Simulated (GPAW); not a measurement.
**SnO (honeycomb monolayer): changed settings of a GW run in GPAW**

What do changed inputs do to GW on SnO (honeycomb monolayer)?

Calculated with GPAW 26.7.0; LDA and many-body steps on it, plane waves.

## (1) The structure

The cell holds 2 atoms: 1 Sn and 1 O. Its edges and angles: a = 3.227 Å, b = 3.227 Å, c = 11.400 Å, α = 90.0°, β = 90.0°, γ = 120.0°. Vacuum lies along c.

Coordinates:

```xyz
2
Lattice="3.2274 0.0000 0.0000 -1.6137 2.7950 0.0000 0.0000 0.0000 11.4000" Properties=species:S:1:pos:R:3
Sn    0.0000    1.8634    5.1891
O     1.6137    0.9317    6.2111
```

The structure was relaxed with LDA. The runs that relaxed it are not among those shown.

## (2) Base

This step: GPAW 26.7.0; G0W0 on LDA, plane waves, PAW.

Now the one-shot GW correction: screening in the RPA, then the self-energy of the levels asked for.

run.py

```python
import json
import numpy as np
from gpaw.mpi import world
from gpaw.response.g0w0 import G0W0

gw = G0W0('full.gpw',
    filename='gw',
    kpts=[0, 9, 18],
    bands=(8, 12),
    ecut=24,
    nbands=27,
    truncation='2D',
    integrate_gamma='sphere',
    q0_correction=True,
    frequencies={'type': 'nonlinear', 'domega0': 0.15, 'omega2': 15.0},
    eta=0.1,
    nblocksmax=True)
gw.calculate()
res = {mode: {k: v for k, v in r.items() if k != 'sigma_eskwn'}
       for mode, r in gw.all_results.items()}

if world.rank == 0:
    with open('result.json', 'w') as f:
        json.dump(res, f, default=lambda x: x.tolist())
```

Started as:

```
mpirun -n 4 gpaw python run.py
```

Numbers of over 12 decimals in the logs are rounded to 6 here.

Log:

```text
Using integrator: PointIntegrator
NonLinearFrequencyDescriptor(from 0.000 to 42.251 eV, 131 points)
Nonperiodic BCs:  [False False  True]
Using integrator: PointIntegrator
NonLinearFrequencyDescriptor(from 0.000 to 42.251 eV, 131 points)
Nonperiodic BCs:  [False False  True]
Applying analytical 2D correction to W:
    Evaluating Gamma point contribution to W on a 11x11x1 grid
  ___  _ _ _
 |   || | | |
 | | || | | |
 |__ ||_____|
 |___|

BZ k-points: Symmetries present (total): 6

  [... matrices ...]
144 k-points: 12 x 12 x 1 Monkhorst-Pack grid + [1/24,1/24,0.000000]
19 k-points in the irreducible part of the Brillouin zone
       k-points in crystal coordinates                weights
   0:    -0.00000000   -0.00000000    0.00000000          1/144
   1:     0.08333333   -0.00000000    0.00000000          6/144
   2:     0.16666667   -0.08333333    0.00000000          6/144
   3:     0.16666667   -0.00000000    0.00000000          6/144
   4:     0.25000000   -0.08333333    0.00000000         12/144
   5:     0.25000000   -0.00000000    0.00000000          6/144
   6:     0.33333333   -0.16666667    0.00000000          6/144
   7:     0.33333333   -0.08333333    0.00000000         12/144
   8:     0.33333333   -0.00000000    0.00000000          6/144
   9:     0.33333333    0.33333333    0.00000000          2/144
          ...
  18:     0.50000000    0.50000000    0.00000000          3/144

Distributing spins, k-points and bands (1 x 3 x 4) over 1 process
Number of blocks: 4

Quasi particle states:
k-points (IBZ indices): [0, 9, 18]
Band range: (8, 12)
  [... matrices ...]
Computational parameters:
Plane wave cut-off: 24 eV
Number of bands: 27
Coulomb cutoff: 2D
Broadening: 0.1 eV

fxc modes: GW
Kernel: RPA
Using full-frequency real axis integration
Summing all q:

Calculating screened Coulomb potential
2D Coulomb truncation
NonLinearFrequencyDescriptor(from 0.000 to 42.251 eV, 131 points)
Removing empty qpoint cache files...

Calculating chi0 body with:
    Ground state adapter containing:
    Number of spins: 1
    Number of kpoints: 144
    Number of irreducible kpoints: 19
    Number of completely occupied states: 10
    Number of partially occupied states: 10
    Occupied states memory: 4.2724609375 M / cpu

    Linear response parametrization:
    q_c: [-2.0816681711721685e-17, -2.0816681711721685e-17, 0.0]
    Number of frequency points: 131
    Planewave cutoff: 24.0
    Number of bands: 27
    Number of planewaves: 39
    Broadening (eta): 0.1
    comm.size: 4
    kncomm.size: 1
    blockcomm.size: 4

    Memory estimate of potentially large arrays:
        chi0_wGG: 0.760082 M / cpu
Integrating chi0 body.

Symmetries of q_c:
    Direct symmetries (Uq -> q): 6
    Indirect symmetries (TUq -> q): 6
In total 12 allowed symmetries.

  [... matrices ...]
19 groups of equivalent kpoints. 86.805556% reduction.

Integral kind: spectral function
Integrating chi0 head and wings.

Symmetries of q_c:
    Direct symmetries (Uq -> q): 6
    Indirect symmetries (TUq -> q): 6
In total 12 allowed symmetries.

  [... matrices ...]
19 groups of equivalent kpoints. 86.805556% reduction.

Integral kind: spectral function wings

Calculating chi0 body with:
    Ground state adapter containing:
    Number of spins: 1
    Number of kpoints: 144
    Number of irreducible kpoints: 19
    Number of completely occupied states: 10
    Number of partially occupied states: 10
[... the further q-points ...]

Results:
f:      Occupation numbers
eps:     KS-eigenvalues [eV]
vxc:     KS vxc [eV]
exx:     Exact exchange [eV]
sigma:   Self-energies [eV]
dsigma:  Self-energy derivatives
Z:       Renormalization factors
qp:      QP-energies [eV]

k-point 0 (0): (-0.000, -0.000, 0.000)                GW
band       f     eps     vxc     exx   sigma  dsigma       Z      qp
                                                                   GW
   8   1.000  -4.907 -21.064 -25.748   4.192  -0.450   0.689  -5.246
   9   1.000  -3.806 -17.593 -22.013   3.747  -0.506   0.664  -4.254
  10   0.000  -0.458 -11.437  -7.220  -2.318  -0.283   0.779   1.022
  11   0.000   3.251  -3.472  -1.614  -1.430  -0.192   0.839   3.610

k-point 1 (9): (0.333, 0.333, 0.000)                GW
band       f     eps     vxc     exx   sigma  dsigma       Z      qp
                                                                   GW
   8   1.000  -5.520 -18.810 -24.321   4.733  -0.509   0.663  -6.036
   9   1.000  -2.119 -16.275 -17.679   1.672  -0.348   0.742  -1.920
[...]
k-point 2 (18): (0.500, 0.500, 0.000)                GW
band       f     eps     vxc     exx   sigma  dsigma       Z      qp
                                                                   GW
[...]
9   1.000  -2.685 -15.845 -17.825   2.024  -0.394   0.718  -2.654
  10   0.000  -0.643 -14.657 -11.396  -1.430  -0.334   0.750   0.730
  11   0.000   3.677 -13.822  -8.339  -2.904  -0.354   0.739   5.582
```

The job ended after 1.8 min (4 MPI ranks of Arm Neoverse V1, shared host; peak memory 2.3 GiB; 7.1 min of CPU time).

This step gave:

- G0W0 gap on the points computed: 2.650 eV
- least direct G0W0 gap on the computed points: 3.384 eV
- Z at the valence top: 0.7417
- Z at the conduction bottom: 0.7498
- starting gap on the mesh: 1.476 eV
- k of the valence top: 0.3333, 0.3333, 0
- k of the conduction bottom: 0.5, 0.5, 0

The gap on the mesh goes from 1.48 eV to 2.65 eV, a correction of +1.17 eV.

## (3) Unknown treatment of q = 0

Changes to run.py since step 2:

```diff
@@ -9,6 +9,6 @@
     bands=(8, 12),
-    ecut=24,
-    nbands=27,
+    ecut=32,
+    nbands=42,
     truncation='2D',
-    integrate_gamma='sphere',
+    integrate_gamma='analytic',
     q0_correction=True,
```

Started as:

```
mpirun -n 4 gpaw python run.py
```

Log:

```text

--- the script ended with ---
KeyError: 'analytic'
```

The job ended after 12 s (4 MPI ranks; peak memory 0.48 GiB).

The run stopped with an error after 12 s.

The fault put into this input: unknown treatment of q = 0.

## (4) The runs together

Times are wall times on 4 MPI ranks of Arm Neoverse V1, shared host, good to a factor of about two.

```
 run     mesh  bands  screening cutoff (eV)  DFT gap (eV)  gap on the mesh (eV)  direct (eV)     time
base  12×12×1     27                     24         1.476                 2.650        3.384  1.8 min
```

## (5) Outcome

```
base         : 2.650 eV
known limits : not at the basis limit; no spin-orbit coupling
```

What this shows: Bands and cutoff are finite, so the gap is not at the basis limit. The miss can reach some tenths of an eV and take either sign; the mesh is an error of its own. These stock PAW sets were not made for GW. In the G0W0 run levels were corrected at 3 k points alone, so a gap called «on the mesh» is the least over those, and an edge elsewhere would be missed. Mesh or cutoff lie under what a gap needs, so these runs test behaviour and cost; their gaps are not to be quoted. The many-body steps are scalar-relativistic: spin-orbit coupling is not in them.

[Paths, hosts, dates, memory and timing lines, banners, echoed tables and standing remarks are left out of the program output.]

[Logs are printed without paths, hosts, clocks, repeated set-up lines and the standing remarks that a program may print on its own settings, such as how far it seeks lower states.]

[Runs of the session that timed out or met a known fault of the program may be left out.]

[Hosts, paths, dates, database ids (printed as entryN), source tags and the programs' standing remarks are cut or masked in the printed files.]
